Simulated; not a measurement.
# Relaxing random alloy of the polar orthorhombic (Pca2_1) HfO2 with Si on Hf sites line, x = 0.0625 (96 atoms)

Wanted: the relaxed structure of random alloy of the polar orthorhombic (Pca2_1) HfO2 with Si on Hf sites line, x = 0.0625 (96 atoms) and its electronic structure.

Main program and level: unnamed code; Kohn-Sham DFT, PBE, PAW (set soft_2), plane waves.

## 1. Set-up

The cell holds 96 atoms: 30 Hf, 64 O and 2 Si. Cell: a = 10.494 Å, b = 10.055 Å, c = 10.115 Å, α = 90.0°, β = 90.0°, γ = 90.0°. It derives from HfO2 (polar orthorhombic (Pca2_1) HfO2 with Si on Hf sites) and SiO2, repeated 2×2×2. Polar orthorhombic (Pca2_1) HfO2 with Si on Hf sites: 96 atoms, 2 of 32 Hf sites given to Si at random, cell and internal coordinates interpolated linearly between the end members (Vegard's rule); not relaxed, displaced by a Gaussian of 0.02 Å. Lattice constants are starting values near those of PBE.

Limits known from the start: The host structure and its lattice constant were typed by rule, without a check against the phase diagram. Spin–orbit coupling is left out, which matters for the levels of the heavy elements.

## 2. Single point at the start

The forces at the start show how far the geometry lies from a minimum of this functional.

Input file input.yaml:

```yaml
crystal:
  lattice:
    - [10.49352, 0.0, 0.0]
    - [0.0, 10.05546, 0.0]
    - [0.0, 0.0, 10.11519]
  atoms:
    - { symbol: Hf, position: [0.0186, 0.13128, 0.12896] }
    - { symbol: Hf, position: [0.48245, 0.36922, 0.37545] }
    - { symbol: Hf, position: [0.26883, 0.36599, 0.13063] }
    - { symbol: Hf, position: [0.23402, 0.13541, 0.37593] }
    - { symbol: O, position: [0.17939, 0.03024, 0.05524] }
    - { symbol: O, position: [0.3179, 0.46866, 0.30126] }
    - { symbol: O, position: [0.43008, 0.47016, 0.05082] }
    - { symbol: O, position: [0.07218, 0.03279, 0.30399] }
    - { symbol: O, position: [0.36522, 0.23064, 0.00426] }
    - { symbol: O, position: [0.13472, 0.26747, 0.25555] }
    - { symbol: O, position: [0.11218, 0.26721, 0.00314] }
    - { symbol: O, position: [0.38489, 0.23066, 0.25447] }
    - { symbol: Si, position: [0.01337, 0.13297, 0.63328] }
    - { symbol: Hf, position: [0.48591, 0.36712, 0.87824] }
    - { symbol: Hf, position: [0.26408, 0.37087, 0.6301] }
    - { symbol: Hf, position: [0.23329, 0.13288, 0.88415] }
    - { symbol: O, position: [0.18023, 0.03223, 0.55359] }
    - { symbol: O, position: [0.31933, 0.46673, 0.80231] }
    - { symbol: O, position: [0.4296, 0.47017, 0.55466] }
    - { symbol: O, position: [0.07177, 0.03157, 0.80475] }
    - { symbol: O, position: [0.36206, 0.23449, 0.50551] }
    - { symbol: O, position: [0.13593, 0.26897, 0.75435] }
    - { symbol: O, position: [0.11566, 0.27102, 0.50882] }
    - { symbol: O, position: [0.38384, 0.22913, 0.7535] }
    - { symbol: Hf, position: [0.01581, 0.63424, 0.13062] }
    - { symbol: Hf, position: [0.48065, 0.86689, 0.38164] }
    - { symbol: Hf, position: [0.26594, 0.86902, 0.12956] }
    - { symbol: Hf, position: [0.23412, 0.63287, 0.38081] }
    - { symbol: O, position: [0.18038, 0.53124, 0.05167] }
    - { symbol: O, position: [0.32072, 0.96924, 0.30523] }
    - { symbol: O, position: [0.43229, 0.96937, 0.05226] }
    - { symbol: O, position: [0.06878, 0.53184, 0.30315] }
    - { symbol: O, position: [0.36284, 0.73209, 0.00327] }
    - { symbol: O, position: [0.13783, 0.76711, 0.25692] }
    - { symbol: O, position: [0.11427, 0.76918, 0.00234] }
    - { symbol: O, position: [0.38682, 0.73347, 0.25261] }
    - { symbol: Hf, position: [0.01499, 0.63256, 0.62729] }
    - { symbol: Hf, position: [0.4851, 0.86918, 0.8783] }
    - { symbol: Hf, position: [0.26617, 0.86489, 0.62992] }
    - { symbol: Hf, position: [0.23142, 0.63473, 0.88081] }
    - { symbol: O, position: [0.17995, 0.52946, 0.55552] }
    - { symbol: O, position: [0.32375, 0.9653, 0.80544] }
    - { symbol: O, position: [0.4331, 0.96967, 0.55063] }
    - { symbol: O, position: [0.07165, 0.53064, 0.80181] }
    - { symbol: O, position: [0.36116, 0.7331, 0.50607] }
    - { symbol: O, position: [0.13531, 0.76904, 0.75224] }
    - { symbol: O, position: [0.11503, 0.76809, 0.50413] }
    - { symbol: O, position: [0.38631, 0.73373, 0.75598] }
    - { symbol: Hf, position: [0.51651, 0.13277, 0.13015] }
    - { symbol: Hf, position: [0.98568, 0.36796, 0.38135] }
    - { symbol: Hf, position: [0.76491, 0.36266, 0.13205] }
    - { symbol: Hf, position: [0.73867, 0.13338, 0.3798] }
    - { symbol: O, position: [0.67974, 0.03076, 0.05303] }
    - { symbol: O, position: [0.81786, 0.46797, 0.30103] }
    - { symbol: O, position: [0.93047, 0.46841, 0.05398] }
    - { symbol: O, position: [0.56967, 0.03296, 0.30342] }
    - { symbol: O, position: [0.86768, 0.22823, 0.00322] }
    - { symbol: O, position: [0.63822, 0.27303, 0.25401] }
    - { symbol: O, position: [0.61358, 0.26755, 0.00713] }
    - { symbol: O, position: [0.88595, 0.23335, 0.25387] }
    - { symbol: Hf, position: [0.51307, 0.13312, 0.63099] }
    - { symbol: Hf, position: [0.98696, 0.36728, 0.87878] }
    - { symbol: Hf, position: [0.76657, 0.36798, 0.63055] }
    - { symbol: Hf, position: [0.73436, 0.13481, 0.88073] }
    - { symbol: O, position: [0.68363, 0.03321, 0.5543] }
    - { symbol: O, position: [0.8169, 0.4702, 0.80383] }
    - { symbol: O, position: [0.93155, 0.47108, 0.55221] }
    - { symbol: O, position: [0.57157, 0.02988, 0.80687] }
    - { symbol: O, position: [0.86096, 0.2285, 0.50124] }
    - { symbol: O, position: [0.6348, 0.26577, 0.75837] }
    - { symbol: O, position: [0.61288, 0.26533, 0.5067] }
    - { symbol: O, position: [0.88538, 0.22954, 0.75623] }
    - { symbol: Hf, position: [0.51669, 0.63163, 0.13278] }
    - { symbol: Hf, position: [0.98475, 0.87072, 0.38099] }
    - { symbol: Hf, position: [0.76847, 0.86772, 0.12759] }
    - { symbol: Hf, position: [0.73917, 0.63141, 0.37961] }
    - { symbol: O, position: [0.67867, 0.5306, 0.05348] }
    - { symbol: O, position: [0.82038, 0.97031, 0.30654] }
    [... 12 atom lines left out ...]
    - { symbol: O, position: [0.93159, 0.97207, 0.5545] }
    - { symbol: O, position: [0.57169, 0.52926, 0.80128] }
    - { symbol: O, position: [0.86075, 0.73445, 0.504] }
    - { symbol: O, position: [0.63917, 0.76644, 0.75363] }
    - { symbol: O, position: [0.61368, 0.76983, 0.50462] }
    - { symbol: O, position: [0.8869, 0.73203, 0.75485] }
kpoints:
  mp_grid: { grid: [2, 2, 2] }
hamiltonian:
  xc: pbe
scf:
  occupations: { method: fermi_dirac, width: 0.025 }
output:
  forces: true
```

Run with:

```
> dft run input.yaml --threads 5 --pin off --max-ram 76800MiB --backend cuda --events-out ev --progress --plain --runs-dir out
```

Numbers of over 12 decimals in the logs are rounded to 6 here.

Log:

```text
Engine: dft, x86_64-unknown-linux-gnu
Pseudopotentials: kind: paw
Pseudopotential: Hf, paw, valence charge 26, recommended cutoff 420 eV (normal), Hf.paw
Pseudopotential: O, paw, valence charge 6, recommended cutoff 420 eV (normal), O.paw
Pseudopotential: Si, paw, valence charge 4, recommended cutoff 420 eV (normal), Si.paw
[... 5 lines on functional and potentials left out ...]
concurrent solve slots: 4 of 5 are kept, ahead of what memory takes: no pass of the eigensolver takes more rounds on 4
device memory: the entry about to start is reckoned to put 18.1 GiB on a device that reports 78.0 GiB free
GPU FFT provider: cuFFT
GPU libraries: cuBLAS 13.8.2, cuFFT 12.4.0, cuSOLVER 12.3.4
Crystal: 96 atoms, lattice volume = 1067.326 Å³
Basis set: ecut = 420 eV, 20891 PW (Γ), exchange–correlation on 144×144×144 points (8 copies of the dense FFT grid, shifted against one another)
Bands: 682, of which v1, the nominal top of the filled ones, is band 586 counted from 1 (585 counted from 0)
Symmetry: 1 space group operations
Space group: P1 (ITA 1), of the structure as read, at distance tolerance 1.0e-4 Å
k-points: 8
[... 7 lines on functional and potentials left out ...]
Initial density: superposition of atomic densities (neutral atoms: chi_scale 0, normalization atom), corrected by the library's trained network
Initial wavefunctions: pseudopotential atomic-orbital guess
GPU buffer pool allocated for 373248 grid points (all kernels)
GPU transforms: local potential and band sums: pruned to the plane-wave sphere, on 72×72×72
Functional: x = pbe(κ = 0.804, μ = 0.219515), c = pbe(β = 0.066725)
SCF iter   1: F=—  HF=-509385.659299 eV  |F-HF|=—  |Δ(HF+E_count)|=         —  Δρ=5.01e-3  dr2=5.34e-1  ethr=1.77e-3  ⟨swp⟩=5.1  Hψ=16311  notcnv=0  defer=615
preconditioner: auto → Resta (q_TF=auto, 2.771 Å⁻¹)  ε∞=5.7  [insulator: Δε(μ)=2.535 eV  Ē_g=17.453 eV  σ=0.025 eV  W_gap=1.00  n_scr=384 (ndim 8)  ℏωp=37.9 eV  f_vac=0.042  D(μ)=0.00/eV (n_scr^D=0)  ε∞_Penn≈5.7]
SCF iter   2: F=—  HF=-509385.575363 eV  |F-HF|=—  |Δ(HF+E_count)|=   8.39e-2  Δρ=2.59e-3  dr2=1.19e-1  ethr=4.55e-5  ⟨swp⟩=2.0  Hψ=7863  notcnv=0  defer=721
SCF iter   3: F=—  HF=-509385.560894 eV  |F-HF|=—  |Δ(HF+E_count)|=   1.45e-2  Δρ=1.15e-3  dr2=2.46e-2  ethr=1.02e-5  ⟨swp⟩=2.0  Hψ=6823  notcnv=0  defer=705
automatic band count: iteration 3 solves 680 bands in place of 682: the levels show a gap, and the empty bands left out lie too high to hold charge; the band table lists the bands solved (type scf.n_extra_bands for more)
SCF iter   4: F=—  HF=-509385.556806 eV  |F-HF|=—  |Δ(HF+E_count)|=   4.09e-3  Δρ=3.82e-4  dr2=1.69e-3  ethr=2.10e-6  ⟨swp⟩=2.0  Hψ=8464  notcnv=0  defer=705
SCF iter   5: F=—  HF=-509385.549535 eV  |F-HF|=—  |Δ(HF+E_count)|=   7.27e-3  Δρ=2.98e-4  dr2=8.05e-4  ethr=1.44e-7  ⟨swp⟩=2.0  Hψ=9984  notcnv=0  defer=705
SCF iter   6: F=—  HF=-509385.549395 eV  |F-HF|=—  |Δ(HF+E_count)|=   1.40e-4  Δρ=5.96e-5  dr2=3.11e-5  ethr=6.87e-8  ⟨swp⟩=2.0  Hψ=8456  notcnv=0  defer=705
SCF iter   7: F=—  HF=-509385.557696 eV  |F-HF|=—  |Δ(HF+E_count)|=   8.30e-3  Δρ=2.80e-5  dr2=6.89e-6  ethr=2.65e-9  ⟨swp⟩=2.0  Hψ=9419  notcnv=0  defer=705
SCF iter   8: F=—  HF=-509385.557696 eV  |F-HF|=—  |Δ(HF+E_count)|=   4.40e-7  Δρ=1.13e-5  dr2=1.25e-6  ethr=5.88e-10  ⟨swp⟩=2.0  Hψ=9310  notcnv=0  defer=705
SCF iter   9: F=—  HF=-509385.557696 eV  |F-HF|=—  |Δ(HF+E_count)|=   2.61e-7  Δρ=3.86e-6  dr2=1.69e-7  ethr=1.06e-10  ⟨swp⟩=2.0  Hψ=9321  notcnv=0  defer=705
SCF iter  10: F=-509385.557696 eV  HF=-509385.557696 eV  |F-HF|=4.46e-8  |Δ(HF+E_count)|=   6.14e-8  Δρ=2.57e-6  dr2=6.04e-8  ethr=8.53e-12  ⟨swp⟩=4.8  Hψ=18290  notcnv=0
SCF 1 converged in 10 iterations: F = -509385.557696 eV  dr2 = 6.04e-8
  greatest PAW one-centre occupation: 0.999 electrons in one spin orbital (limit 2), on the Hf atom at site 72 (counted from 0), in its partial waves of l = 0
SCF converged after 10 iterations
Free energy (F): -509385.557696 eV
Harris-Foulkes:  -509385.557696 eV  (|F-HF|=4.46e-8)
Internal energy: -509385.557696 eV  (E = F + TS)
E sigma→0 (E₀):  -509385.557696 eV
Fermi energy:    15.627684 eV
--- Per-component energies (eV) ---
  E_band       = 576.087184
  E_kinetic    = 23967.800846
  E_local      = -186402.510237  (includes V_loc(G=0)·N_el)
  E_nonlocal   = -34171.361414
  E_hartree    = 85428.804233
  E_xc         = -13844.341306
  E_vxc        = -14122.083785  (∫ρ·V_xc dr)
  E_paw        = -218965.360249  (= ΣΔE_a)
  E_vpaw       = 40446.485468  (= ΣTr[D̂ρ^β])
  E_aug_tail   = 0.158384  (compensation charges beyond the density's cutoff)
  E_ewald      = -165398.747954
  E_smearing   = -0.000000  (= −TS)
  E_closure    = -0.000000  (closes the sum)
  Σ components = -509385.557696   (vs F -509385.557696, Δ=0.00e0)
--- Forces (eV/Å), atoms counted from 1 ---
  atom   1  Hf    -0.85239630     0.36702653    -0.14089304
  atom   2  Hf     0.49822308    -0.91711460     1.45673202
  atom   3  Hf    -0.39288891     0.45855670    -0.87223505
  atom   4  Hf     0.21047472    -0.27763711     1.47255401
  atom   5  O      0.06728262     0.43340990     0.02194824
  atom   6  O      0.06216529    -0.01454329     0.20242632
  atom   7  O     -0.19816351    -0.45001131     0.30874270
  atom   8  O     -0.36506414    -0.25011255    -0.17945046
  atom   9  O     -0.12320931     0.15282022     0.29392895
  atom  10  O      0.10012496     0.43156376    -0.30022022
  atom  11  O      0.66148623    -0.07094775     0.48157054
  atom  12  O     -0.06539777     0.19761147    -0.14798666
  atom  13  Si     0.80050592    -1.34766922     0.41027340
  atom  14  Hf    -0.32229430    -0.03822314    -0.20696322
[...]
atom  95  O     -0.30393636    -0.22259294     0.22780489
  atom  96  O      1.03958544     1.10828985     1.02220877
  max |Σ_I F_I| component: 2.25e-5 eV/Å
```

Wall time 5.5 s (1 × NVIDIA H100 80GB HBM3 with 5 threads of AMD EPYC 7R13 (Zen 3), shared host); peak memory 1.4 GiB.

The column dr2 measures how far the density is from self-consistency, as an energy; F and HF (Harris–Foulkes) agree once it is small.

That memory is the host's; the program planned up to 18.1 GiB on the GPU.

The run gave:

* free energy: -509385.5577 eV
* free energy per atom: -5306.0996 eV/atom
* SCF cycles: 10
* r.m.s. force component: 0.6367 eV/Å
* longest force: 2.906 eV/Å
* Fermi energy: 15.63 eV

The r.m.s. force component of 0.64 eV/Å sets the starting point.

Neighbours are counted within 2.82 Å (O-Hf), 2.16 Å (O-Si).

Length of the force by element and coordination:

```tsv
element	coordination	atoms	mean length of the force (eV/Å)	spread	least	most
Hf	all	30	1.02	0.431	0.208	1.79
O	all	64	0.851	0.674	0.169	2.91
O	2	1	1.46	0	1.46	1.46
O	3	35	0.875	0.693	0.169	2.91
O	4	28	0.801	0.650	0.255	2.88
Si	all	2	1.50	0.121	1.38	1.62
Si	4	1	1.62	0	1.62	1.62
Si	5	1	1.38	0	1.38	1.38
```

(Continued in part 2 of 4.)

[Logs are printed without paths, hosts, clocks, repeated set-up lines and the standing remarks that a program may print on its own settings, such as how far it seeks lower states.]

[Hosts, paths, dates, database ids (printed as entryN), source tags and the programs' standing remarks are cut or masked in the printed files.]
